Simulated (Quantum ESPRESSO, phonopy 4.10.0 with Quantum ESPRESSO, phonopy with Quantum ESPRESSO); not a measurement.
**C, 3 layers: zone-centre modes from displaced atoms**

Is this structure of C, 3 layers stable at the zone centre?

Calculated with Quantum ESPRESSO 7.5; DFT PBE+D3(BJ), plane waves, GBRV ultrasoft pseudopotentials (first level).

### 1. Starting point

The cell holds 6 atoms: 6 C. Its edges and angles: a = 2.460 Å, b = 2.460 Å, c = 21.700 Å, α = 90.0°, β = 90.0°, γ = 120.0°. Vacuum lies along c.

### 2. Relaxing the cell, Quantum ESPRESSO PBE+D3(BJ)

A level has its own equilibrium cell, which is sought here; levels that aren't relaxed below take the first one's cell. Plane waves with GBRV ultrasoft potentials: the basis doesn't move with the atoms and converges with the cutoff.

Contents of relax.py:

```python
import os
import numpy as np
from ase.io import read, write
from ase.calculators.espresso import Espresso, EspressoProfile
from ase.constraints import FixSymmetry
from ase.optimize import BFGS
from ase.filters import FrechetCellFilter

def calculator(label):
    return Espresso(profile=EspressoProfile(command='mpirun -n 8 pw.x -nk 8', pseudo_dir=os.path.abspath('pseudo')), directory=label,
                    pseudopotentials={'C': 'C.upf'}, kpts=(12, 12, 1),
                    input_data=dict(ecutwfc=61.0, ecutrho=366.0, occupations='smearing', smearing='fd', degauss=0.00735, conv_thr=1e-10,
                                    mixing_beta=0.7, electron_maxstep=200, tprnfor=True, tstress=True, disk_io='none', vdw_corr='dft-d3', dftd3_version=4))

atoms = read('POSCAR')
atoms.set_constraint(FixSymmetry(atoms, symprec=1e-3))
atoms.calc = calculator('relax')
opt = BFGS(FrechetCellFilter(atoms, mask=[1, 1, 0, 0, 0, 1]), trajectory='relax.traj')
if not opt.run(fmax=0.002, steps=80):
    raise RuntimeError('relaxation not converged')
print('cell', atoms.cell.cellpar().round(4), 'volume per atom', round(atoms.get_volume() / len(atoms), 4))
```

Contents of POSCAR:

```
C 
 1.0000000000000000
     1.2300000000000000   -2.1304224933097191    0.0000000000000000
     1.2300000000000000    2.1304224933097191    0.0000000000000000
     0.0000000000000000    0.0000000000000000   21.6999999999999993
 C  
   6
Direct
 -0.0000000000000000  0.0000000000000000  0.3456221198156682
  0.3333333333333333  0.6666666666666666  0.3456221198156682
 -0.0000000000000000  0.0000000000000000  0.5000000000000000
  0.6666666666666667  0.3333333333333334  0.5000000000000000
 -0.0000000000000000  0.0000000000000000  0.6543778801843317
  0.3333333333333333  0.6666666666666666  0.6543778801843317
```

On the command line:

```bash
> python relax.py
```

Planned after this: displaced cells, Quantum ESPRESSO PBE+D3(BJ) (own cell); from forces to phonons, Quantum ESPRESSO PBE+D3(BJ) (own cell); the level's own cell, Quantum ESPRESSO LDA; forces on displaced atoms, Quantum ESPRESSO LDA (own cell); force constants by phonopy, Quantum ESPRESSO LDA (own cell); side by side: Quantum ESPRESSO PBE+D3(BJ) GBRV ultrasoft 45 (own cell) and Quantum ESPRESSO LDA GBRV ultrasoft 45 (own cell); the level's own cell, Quantum ESPRESSO PBEsol; displaced cells, Quantum ESPRESSO PBEsol (own cell); force constants by phonopy, Quantum ESPRESSO PBEsol (own cell); the two compared: Quantum ESPRESSO PBE+D3(BJ) GBRV ultrasoft 45 (own cell) and Quantum ESPRESSO PBEsol GBRV ultrasoft 45 (own cell); all levels side by side. Settings of the main run: X PBE+D3(BJ), P GBRV ultrasoft, cutoff 45 Ry, smearing width 0.00735 Ry, 12×12×1 k-mesh, own relaxed cell on, 1×1×1 supercell, displacement 0.02 Å, n displaced cells 10.

What does the calculation give for the highest and lowest optical mode, Quantum ESPRESSO PBE+D3(BJ) GBRV ultrasoft 45 (own cell); and highest optical zone-centre mode (first level)?

With Quantum ESPRESSO PBE+D3(BJ) the optical modes of C at the zone centre run from 15 to 1552 cm⁻¹, so it is stable at Γ. Each in its own relaxed cell, Quantum ESPRESSO PBEsol GBRV ultrasoft 45 misses Quantum ESPRESSO PBE+D3(BJ) GBRV ultrasoft 45 by 1.1 %, and Quantum ESPRESSO LDA GBRV ultrasoft 45, the farthest, misses it by 1.7 % of its highest frequency (root mean square). The rigid-layer modes lie at 15, 28, 57 and 97 cm⁻¹ with PBE+D3(BJ); 17, 33, 58 and 97 cm⁻¹ with LDA; 11, 21, 30 and 46 cm⁻¹ with PBEsol.

* highest and lowest optical mode, Quantum ESPRESSO PBE+D3(BJ) GBRV ultrasoft 45 (own cell): 1552 and 15 cm⁻¹
* highest and lowest optical mode, Quantum ESPRESSO LDA GBRV ultrasoft 45 (own cell): 1594 and 17 cm⁻¹
* highest and lowest optical mode, Quantum ESPRESSO PBEsol GBRV ultrasoft 45 (own cell): 1558 and 11 cm⁻¹
* highest optical zone-centre mode (no LO-TO term) (first level): 1552 cm⁻¹

Quantum ESPRESSO LDA GBRV ultrasoft 45 (own cell) and Quantum ESPRESSO PBEsol GBRV ultrasoft 45 (own cell) stand 1.7 % apart by the same measure. Where modes are paired by rank, a crossing of modes can hide larger changes than these shares show. No row of the table has an imaginary mode at the zone centre; other wavevectors were not solved. These are harmonic frequencies at zero temperature: anharmonic shifts and linewidths and thermal expansion are left out. The sheet is repeated along c with vacuum between and no cut of the Coulomb interaction. In a metal the frequencies hang on the k mesh and the smearing, most of all near Kohn anomalies. The slab follows the bulk's usual stacking. Volumes include the vacuum, so their changes are changes of area. Without a dispersion term the binding between layers is left to the functional's own error: LDA binds by chance, gradient-corrected functionals hardly bind.

Measured cost of this study's runs, whether or not they are used above (Quantum ESPRESSO, C, 6 atoms, k-mesh 12×12×1), all on 8 threads of Intel Xeon 6975P-C (Granite Rapids), shared host:

| run | level | supercell | wall time |
| --- | --- | --- | --- |
| relax cell and atoms | PBE+D3(BJ) | – | 1.9 min |
| forces on displaced supercells | PBE+D3(BJ) | 1×1×1 | 81 s |
| relax cell and atoms | LDA | – | 85 s |
| forces on displaced supercells | LDA | 1×1×1 | 57 s |
| relax cell and atoms | PBEsol | – | 69 s |
| forces on displaced supercells | PBEsol | 1×1×1 | 64 s |

[Host names and launcher messages were left out of these logs when they were recorded.]

[Logs are printed without paths, hosts, clocks, repeated set-up lines and the standing remarks that a program may print on its own settings, such as how far it seeks lower states.]

[Hosts, paths, dates, database ids (printed as entryN), source tags and the programs' standing remarks are cut or masked in the printed files.]
